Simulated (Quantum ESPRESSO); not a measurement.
# Strain and the band edges of LuSb (invented, zincblende type)

Aim: how do the band edges of LuSb (invented, zincblende type) move and split under small strains? The cell was relaxed beforehand at this level; its volume lies 29.9 % under that of the starting entry.

Calculated with Quantum ESPRESSO 7.5; DFT PBEsol, scalar-relativistic, plane waves, PseudoDojo stringent norm-conserving pseudopotentials.

Report form: the programs' logs are mostly left out.

## Step 1: The starting structure

The structure is cubic, space group F-43m (No. 216). Conventional cell: a = 6.748 Å, b = 6.748 Å, c = 6.748 Å, α = 90.00°, β = 90.00°, γ = 90.00°. Lu has 4 Sb at 2.92 Å nearest. Sb has 4 Lu at 2.92 Å nearest. Farther neighbours are not listed.

## Step 2: Ground state

The self-consistent density of the unstrained cell, on which its band runs build.

scf.in reads:

```
&CONTROL
  calculation = 'scf'
  prefix      = 'x'
  outdir      = './tmp'
  pseudo_dir  = './pseudo'
  tprnfor     = .true.
  tstress     = .true.
/
&SYSTEM
  ibrav       = 0
  nat         = 2
  ntyp        = 2
  ecutwfc     = 100.0
  occupations = 'fixed'
  nbnd        = 26
/
&ELECTRONS
  conv_thr         = 1.0d-12
  mixing_beta      = 0.7
  electron_maxstep = 100
/
ATOMIC_SPECIES
 Lu    174.9668  Lu.upf
 Sb    121.7600  Sb.upf
CELL_PARAMETERS angstrom
     0.000000000    3.374070134    3.374070134
     3.374070134    0.000000000    3.374070134
     3.374070134    3.374070134    0.000000000
ATOMIC_POSITIONS crystal
 Lu     0.000000000   0.000000000   0.000000000
 Sb     0.250000000   0.250000000   0.250000000
K_POINTS automatic
 6 6 6 0 0 0
```

On the command line:

```bash
$ OMP_NUM_THREADS=1 mpirun -n 4 pw.x -nk 4 -in scf.in > scf.out
```

Wall time 26 s (4 MPI ranks of Arm Neoverse V1, shared host); peak memory 0.14 GiB.

This step gave:

* free energy: -13585.1230 eV
* energy per atom: -6792.5615 eV
* volume per atom: 38.41 Å³
* pressure: -0.021 GPa
* gap on the ground-state mesh: 1.454 eV

At this level the gap is 1.45 eV on the k-mesh of the self-consistent run, which can miss the band edges.

## Step 3: Effective masses

Central differences along 13 directions give the curvature at each extremum. Two step lengths are used, which the caption names.

bands.in reads:

```
&CONTROL
  verbosity = 'high'
  calculation = 'bands'
  prefix      = 'x'
  outdir      = './tmp'
  pseudo_dir  = './pseudo'
/
&SYSTEM
  nbnd = 32
  ibrav       = 0
  nat         = 2
  ntyp        = 2
  ecutwfc     = 100.0
  occupations = 'fixed'
/
&ELECTRONS
  diago_full_acc = .true.
  diago_thr_init = 1.0d-9
  conv_thr         = 1.0d-12
  mixing_beta      = 0.7
  electron_maxstep = 100
/
ATOMIC_SPECIES
 Lu    174.9668  Lu.upf
 Sb    121.7600  Sb.upf
CELL_PARAMETERS angstrom
     0.000000000    3.374070134    3.374070134
     3.374070134    0.000000000    3.374070134
     3.374070134    3.374070134    0.000000000
ATOMIC_POSITIONS crystal
 Lu     0.000000000   0.000000000   0.000000000
 Sb     0.250000000   0.250000000   0.250000000
K_POINTS crystal
 106
   0.000000000 -0.500000000 -0.500000000 1
   0.000000000 -0.478520002 -0.478520002 1
   0.021479998 -0.500000000 -0.478520002 1
   0.021479998 -0.478520002 -0.500000000 1
   0.015188652 -0.484811348 -0.469622696 1
  -0.015188652 -0.484811348 -0.500000000 1
   0.015188652 -0.469622696 -0.484811348 1
  -0.015188652 -0.500000000 -0.484811348 1
      [... 98 more points cut here ...]
```

On the command line:

```bash
$ OMP_NUM_THREADS=1 mpirun -n 4 pw.x -nk 4 -in bands.in > bands.out
```

Wall time 60 s (4 MPI ranks); peak memory 0.09 GiB; 4 min of CPU time.

This step gave:

- gap: 1.454 eV
- least direct gap at the extrema: 1.454 eV

Principal masses from central differences at 0.008 and 0.03 1/Å; none where several bands meet, where no mass tensor could be fitted or where the gap at the point is too small for a parabola; 0.04 and 0.08 1/Å away from Γ, extrapolated to zero step, since the plane-wave count jumps with k. Band extrema:

| band | point | k1 | k2 | k3 | valleys in the zone | degeneracy | E - E_VBM (eV) | direct gap there (eV) | m1 (m_e) | m2 (m_e) | m3 (m_e) | DOS mass of one valley (m_e) | conductivity mass (m_e) | non-parabolicity (1/eV) |
| --- | --- | --- | --- | --- | --- | --- | --- | --- | --- | --- | --- | --- | --- | --- |
| conduction | X | 0 | 0.5 | 0.5 | 3 | 1 | 1.454 | 1.454 | 1.18 | 1.18 | 1.28 | 1.21 | 1.21 | - |
| valence | X | 0 | 0.5 | 0.5 | 3 | 2 | 0 | 1.454 | - | - | - | - | - | - |

The refined gap is 1.454 eV, within a few meV of the value on the ground-state mesh. Spin–orbit coupling is left out, and with these heavy atoms it can move the edges and change the masses.

## Step 4: Ground state of the strained cell: uniform, +1 %

Uniform scaling of the cell gives the volume potentials and the stiffness against it.

The cell differs from the one that the last finished run ended in (a 4.772 → 4.819 Å, b 4.772 → 4.819 Å, c 4.772 → 4.819 Å).

Edit scf.in of step 2 so:

```diff
@@ -17,3 +17,3 @@
 &ELECTRONS
-  conv_thr         = 1.0d-12
+  conv_thr         = 1.0d-10
   mixing_beta      = 0.7
@@ -25,5 +25,5 @@
 CELL_PARAMETERS angstrom
-     0.000000000    3.374070134    3.374070134
-     3.374070134    0.000000000    3.374070134
-     3.374070134    3.374070134    0.000000000
+     0.000000000    3.407810835    3.407810835
+     3.407810835    0.000000000    3.407810835
+     3.407810835    3.407810835    0.000000000
 ATOMIC_POSITIONS crystal
```

On the command line:

```bash
$ OMP_NUM_THREADS=1 mpirun -n 4 pw.x -nk 4 -in scf.in > scf.out
```

It took 22 s on 4 MPI ranks; peak memory 0.3 GiB; 89 s of CPU time.

The run ends at a pressure of -1.18 GPa.

## Step 5: Strained cell: uniform, +1 %

The levels at the band extrema in this cell.

bands.in reads:

```
&CONTROL
  verbosity = 'high'
  calculation = 'bands'
  prefix      = 'x'
  outdir      = './tmp'
  pseudo_dir  = './pseudo'
/
&SYSTEM
  nbnd = 31
  ibrav       = 0
  nat         = 2
  ntyp        = 2
  ecutwfc     = 100.0
  occupations = 'fixed'
/
&ELECTRONS
  diago_full_acc = .true.
  diago_thr_init = 1.0d-9
  conv_thr         = 1.0d-10
  mixing_beta      = 0.7
  electron_maxstep = 100
/
ATOMIC_SPECIES
 Lu    174.9668  Lu.upf
 Sb    121.7600  Sb.upf
CELL_PARAMETERS angstrom
     0.000000000    3.407810835    3.407810835
     3.407810835    0.000000000    3.407810835
     3.407810835    3.407810835    0.000000000
ATOMIC_POSITIONS crystal
 Lu     0.000000000   0.000000000   0.000000000
 Sb     0.250000000   0.250000000   0.250000000
K_POINTS crystal
 6
   0.000000000  0.500000000  0.500000000 1
   0.500000000  0.000000000  0.500000000 1
   0.500000000  0.500000000  0.000000000 1
   0.000000000  0.500000000  0.500000000 1
   0.500000000  0.000000000  0.500000000 1
   0.500000000  0.500000000  0.000000000 1
```

On the command line:

```bash
$ OMP_NUM_THREADS=1 mpirun -n 4 pw.x -nk 4 -in bands.in > bands.out
```

The job ended after 4.3 s (4 MPI ranks; peak memory 0.3 GiB).

From the highest filled level of the list; bands 1 to 24 are filled. Levels at the listed points:

| k1 | k2 | k3 | band 22 (eV) | band 23 (eV) | band 24 (eV) | band 25 (eV) | band 26 (eV) | band 27 (eV) |
| --- | --- | --- | --- | --- | --- | --- | --- | --- |
| 0 | 0.5 | 0.5 | -2.254 | 0 | 0 | 1.493 | 2.401 | 3.853 |
| 0.5 | 0 | 0.5 | -2.254 | 0 | 0 | 1.493 | 2.401 | 3.853 |
| 0.5 | 0.5 | 0 | -2.254 | 0 | 0 | 1.493 | 2.401 | 3.853 |
| 0 | 0.5 | 0.5 | -2.254 | 0 | 0 | 1.493 | 2.401 | 3.853 |
| 0.5 | 0 | 0.5 | -2.254 | 0 | 0 | 1.493 | 2.401 | 3.853 |
| 0.5 | 0.5 | 0 | -2.254 | 0 | 0 | 1.493 | 2.401 | 3.853 |

## Step 6: Ground state of the strained cell: uniform, -1 %

The opposite sign, so that central differences cancel the even orders.

The cell differs from the one that the last finished run ended in (a 4.819 → 4.724 Å, b 4.819 → 4.724 Å, c 4.819 → 4.724 Å).

Edit scf.in of step 4 so:

```diff
@@ -25,5 +25,5 @@
 CELL_PARAMETERS angstrom
-     0.000000000    3.407810835    3.407810835
-     3.407810835    0.000000000    3.407810835
-     3.407810835    3.407810835    0.000000000
+     0.000000000    3.340329433    3.340329433
+     3.340329433    0.000000000    3.340329433
+     3.340329433    3.340329433    0.000000000
 ATOMIC_POSITIONS crystal
```

On the command line:

```bash
$ OMP_NUM_THREADS=1 mpirun -n 4 pw.x -nk 4 -in scf.in > scf.out
```

It took 21 s on 4 MPI ranks; peak memory 0.3 GiB.

The run ends at a pressure of 1.29 GPa.

## Step 7: Strained cell: uniform, -1 %

Edit bands.in of step 5 so:

```diff
@@ -26,5 +26,5 @@
 CELL_PARAMETERS angstrom
-     0.000000000    3.407810835    3.407810835
-     3.407810835    0.000000000    3.407810835
-     3.407810835    3.407810835    0.000000000
+     0.000000000    3.340329433    3.340329433
+     3.340329433    0.000000000    3.340329433
+     3.340329433    3.340329433    0.000000000
 ATOMIC_POSITIONS crystal
```

On the command line:

```bash
$ OMP_NUM_THREADS=1 mpirun -n 4 pw.x -nk 4 -in bands.in > bands.out
```

Wall time 4.7 s (4 MPI ranks); peak memory 0.3 GiB; 19 s of CPU time.

From the highest filled level of the list; bands 1 to 24 are filled. Levels at the listed points:

| k1 | k2 | k3 | band 22 (eV) | band 23 (eV) | band 24 (eV) | band 25 (eV) | band 26 (eV) | band 27 (eV) |
| --- | --- | --- | --- | --- | --- | --- | --- | --- |
| 0 | 0.5 | 0.5 | -2.39 | 0 | 0 | 1.41 | 2.472 | 3.954 |
| 0.5 | 0 | 0.5 | -2.39 | 0 | 0 | 1.41 | 2.472 | 3.954 |
| 0.5 | 0.5 | 0 | -2.39 | 0 | 0 | 1.41 | 2.472 | 3.954 |
| 0 | 0.5 | 0.5 | -2.39 | 0 | 0 | 1.41 | 2.472 | 3.954 |
| 0.5 | 0 | 0.5 | -2.39 | 0 | 0 | 1.41 | 2.472 | 3.954 |
| 0.5 | 0.5 | 0 | -2.39 | 0 | 0 | 1.41 | 2.472 | 3.954 |

## Step 8: Ground state of the strained cell: along z, +1 %

A stretch along z lowers the symmetry: it can split degenerate edges and shift valleys on the z axis against those on x and y.

The cell differs from the one that the last finished run ended in (a 4.724 → 4.796 Å, b 4.724 → 4.796 Å, c 4.724 → 4.772 Å, γ 60.0 → 59.7°).

Edit scf.in of step 6 so:

```diff
@@ -25,5 +25,5 @@
 CELL_PARAMETERS angstrom
-     0.000000000    3.340329433    3.340329433
-     3.340329433    0.000000000    3.340329433
-     3.340329433    3.340329433    0.000000000
+     0.000000000    3.374070134    3.407810835
+     3.374070134    0.000000000    3.407810835
+     3.374070134    3.374070134    0.000000000
 ATOMIC_POSITIONS crystal
```

On the command line:

```bash
$ OMP_NUM_THREADS=1 mpirun -n 4 pw.x -nk 4 -in scf.in > scf.out
```

Run time: 46 s. Hardware: 4 MPI ranks; peak memory 0.3 GiB; 3.1 min of CPU time.

The run ends at a pressure of -0.43 GPa.

## Step 9: Strained cell: along z, +1 %

Edit bands.in of step 7 so:

```diff
@@ -26,5 +26,5 @@
 CELL_PARAMETERS angstrom
-     0.000000000    3.340329433    3.340329433
-     3.340329433    0.000000000    3.340329433
-     3.340329433    3.340329433    0.000000000
+     0.000000000    3.374070134    3.407810835
+     3.374070134    0.000000000    3.407810835
+     3.374070134    3.374070134    0.000000000
 ATOMIC_POSITIONS crystal
```

On the command line:

```bash
$ OMP_NUM_THREADS=1 mpirun -n 4 pw.x -nk 4 -in bands.in > bands.out
```

Elapsed: 4.6 s, on 4 MPI ranks; peak memory 0.3 GiB; 18 s of CPU time.

From the highest filled level of the list; bands 1 to 24 are filled. Levels at the listed points:

| k1 | k2 | k3 | band 22 (eV) | band 23 (eV) | band 24 (eV) | band 25 (eV) | band 26 (eV) | band 27 (eV) |
| --- | --- | --- | --- | --- | --- | --- | --- | --- |
| 0 | 0.5 | 0.5 | -2.313 | -0.0461 | -0.0339 | 1.446 | 2.393 | 3.86 |
| 0.5 | 0 | 0.5 | -2.313 | -0.0461 | -0.0339 | 1.446 | 2.393 | 3.86 |
| 0.5 | 0.5 | 0 | -2.347 | 0 | 0 | 1.429 | 2.409 | 3.864 |
| 0 | 0.5 | 0.5 | -2.313 | -0.0461 | -0.0339 | 1.446 | 2.393 | 3.86 |
| 0.5 | 0 | 0.5 | -2.313 | -0.0461 | -0.0339 | 1.446 | 2.393 | 3.86 |
| 0.5 | 0.5 | 0 | -2.347 | 0 | 0 | 1.429 | 2.409 | 3.864 |

## Step 10: Ground state of the strained cell: along z, -1 %

The cell differs from the one that the last finished run ended in (a 4.796 → 4.748 Å, b 4.796 → 4.748 Å, α 60.2 → 59.8°, β 60.2 → 59.8°, γ 59.7 → 60.3°).

Edit scf.in of step 8 so:

```diff
@@ -25,4 +25,4 @@
 CELL_PARAMETERS angstrom
-     0.000000000    3.374070134    3.407810835
-     3.374070134    0.000000000    3.407810835
+     0.000000000    3.374070134    3.340329433
+     3.374070134    0.000000000    3.340329433
      3.374070134    3.374070134    0.000000000
```

On the command line:

```bash
$ OMP_NUM_THREADS=1 mpirun -n 4 pw.x -nk 4 -in scf.in > scf.out
```

It took 43 s on 4 MPI ranks; peak memory 0.3 GiB.

The run ends at a pressure of 0.40 GPa.

## Step 11: Strained cell: along z, -1 %

Edit bands.in of step 9 so:

```diff
@@ -26,4 +26,4 @@
 CELL_PARAMETERS angstrom
-     0.000000000    3.374070134    3.407810835
-     3.374070134    0.000000000    3.407810835
+     0.000000000    3.374070134    3.340329433
+     3.374070134    0.000000000    3.340329433
      3.374070134    3.374070134    0.000000000
```

On the command line:

```bash
$ OMP_NUM_THREADS=1 mpirun -n 4 pw.x -nk 4 -in bands.in > bands.out
```

Elapsed: 4.5 s, on 4 MPI ranks; peak memory 0.3 GiB; 18 s of CPU time.

From the highest filled level of the list; bands 1 to 24 are filled. Levels at the listed points:

| k1 | k2 | k3 | band 22 (eV) | band 23 (eV) | band 24 (eV) | band 25 (eV) | band 26 (eV) | band 27 (eV) |
| --- | --- | --- | --- | --- | --- | --- | --- | --- |
| 0 | 0.5 | 0.5 | -2.374 | -0.0122 | 0 | 1.414 | 2.434 | 3.904 |
| 0.5 | 0 | 0.5 | -2.374 | -0.0122 | 0 | 1.414 | 2.434 | 3.904 |
| 0.5 | 0.5 | 0 | -2.339 | -0.0467 | -0.0467 | 1.432 | 2.419 | 3.899 |
| 0 | 0.5 | 0.5 | -2.374 | -0.0122 | 0 | 1.414 | 2.434 | 3.904 |
| 0.5 | 0 | 0.5 | -2.374 | -0.0122 | 0 | 1.414 | 2.434 | 3.904 |
| 0.5 | 0.5 | 0 | -2.339 | -0.0467 | -0.0467 | 1.432 | 2.419 | 3.899 |

## Step 12: Ground state of the strained cell: shear along [111], +1 %

A shear along [111] gives the trigonal potential and C44. The ions follow it, since the sublattices can shift against each other.

The cell differs from the one that the last finished run ended in (a 4.748 → 4.820 Å, b 4.748 → 4.820 Å, c 4.772 → 4.820 Å, α 59.8 → 58.7°, β 59.8 → 58.7°, γ 60.3 → 58.7°).

relax.in reads:

```
&CONTROL
  calculation   = 'relax'
  prefix        = 'x'
  outdir        = './tmp'
  pseudo_dir    = './pseudo'
  tprnfor       = .true.
  tstress       = .true.
  forc_conv_thr = 1.5d-04
  etot_conv_thr = 1.0d-06
  nstep         = 40
/
&SYSTEM
  ibrav       = 0
  nat         = 2
  ntyp        = 2
  ecutwfc     = 100.0
  occupations = 'fixed'
  nbnd        = 26
/
&ELECTRONS
  conv_thr         = 1.0d-10
  mixing_beta      = 0.7
  electron_maxstep = 100
/
&IONS
/
ATOMIC_SPECIES
 Lu    174.9668  Lu.upf
 Sb    121.7600  Sb.upf
CELL_PARAMETERS angstrom
     0.067481403    3.407810835    3.407810835
     3.407810835    0.067481403    3.407810835
     3.407810835    3.407810835    0.067481403
ATOMIC_POSITIONS crystal
 Lu     0.000000000   0.000000000   0.000000000
 Sb     0.250000000   0.250000000   0.250000000
K_POINTS automatic
 6 6 6 0 0 0
```

On the command line:

```bash
$ OMP_NUM_THREADS=1 mpirun -n 4 pw.x -nk 4 -in relax.in > relax.out
```

Run time: 3.6 min. Hardware: 4 MPI ranks; peak memory 0.3 GiB; 14 min of CPU time.

The relaxation ends 3.8 meV an atom lower, with a largest force of 7.9e-5 eV/Å.

## Step 13: Strained cell: shear along [111], +1 %

Edit bands.in of step 11 so:

```diff
@@ -2,6 +2,6 @@
   verbosity = 'high'
-  calculation = 'bands'
-  prefix      = 'x'
-  outdir      = './tmp'
-  pseudo_dir  = './pseudo'
+  calculation   = 'bands'
+  prefix        = 'x'
+  outdir        = './tmp'
+  pseudo_dir    = './pseudo'
 /
@@ -26,8 +26,8 @@
 CELL_PARAMETERS angstrom
-     0.000000000    3.374070134    3.340329433
-     3.374070134    0.000000000    3.340329433
-     3.374070134    3.374070134    0.000000000
+     0.067481403    3.407810835    3.407810835
+     3.407810835    0.067481403    3.407810835
+     3.407810835    3.407810835    0.067481403
 ATOMIC_POSITIONS crystal
- Lu     0.000000000   0.000000000   0.000000000
- Sb     0.250000000   0.250000000   0.250000000
+ Lu     0.002154228   0.002154228   0.002154228
+ Sb     0.247845772   0.247845772   0.247845772
 K_POINTS crystal
```

On the command line:

```bash
$ OMP_NUM_THREADS=1 mpirun -n 4 pw.x -nk 4 -in bands.in > bands.out
```

The job ended after 4.4 s (4 MPI ranks; peak memory 0.3 GiB; 17 s of CPU time).

From the highest filled level of the list; bands 1 to 24 are filled. Levels at the listed points:

| k1 | k2 | k3 | band 22 (eV) | band 23 (eV) | band 24 (eV) | band 25 (eV) | band 26 (eV) | band 27 (eV) |
| --- | --- | --- | --- | --- | --- | --- | --- | --- |
| 0 | 0.5 | 0.5 | -2.388 | -0.1389 | 0 | 1.385 | 2.372 | 3.832 |
| 0.5 | 0 | 0.5 | -2.388 | -0.1389 | 0 | 1.385 | 2.372 | 3.832 |
| 0.5 | 0.5 | 0 | -2.388 | -0.1389 | 0 | 1.385 | 2.372 | 3.832 |
| 0 | 0.5 | 0.5 | -2.388 | -0.1389 | 0 | 1.385 | 2.372 | 3.832 |
| 0.5 | 0 | 0.5 | -2.388 | -0.1389 | 0 | 1.385 | 2.372 | 3.832 |
| 0.5 | 0.5 | 0 | -2.388 | -0.1389 | 0 | 1.385 | 2.372 | 3.832 |

(Part 1 of 2 ends here.)

[Launcher and loader lines and one remark on files are left out of these logs.]

[Logs are printed without paths, hosts, clocks, repeated set-up lines and the standing remarks that a program may print on its own settings, such as how far it seeks lower states.]

[Hosts, paths, dates, database ids (printed as entryN), source tags and the programs' standing remarks are cut or masked in the printed files.]
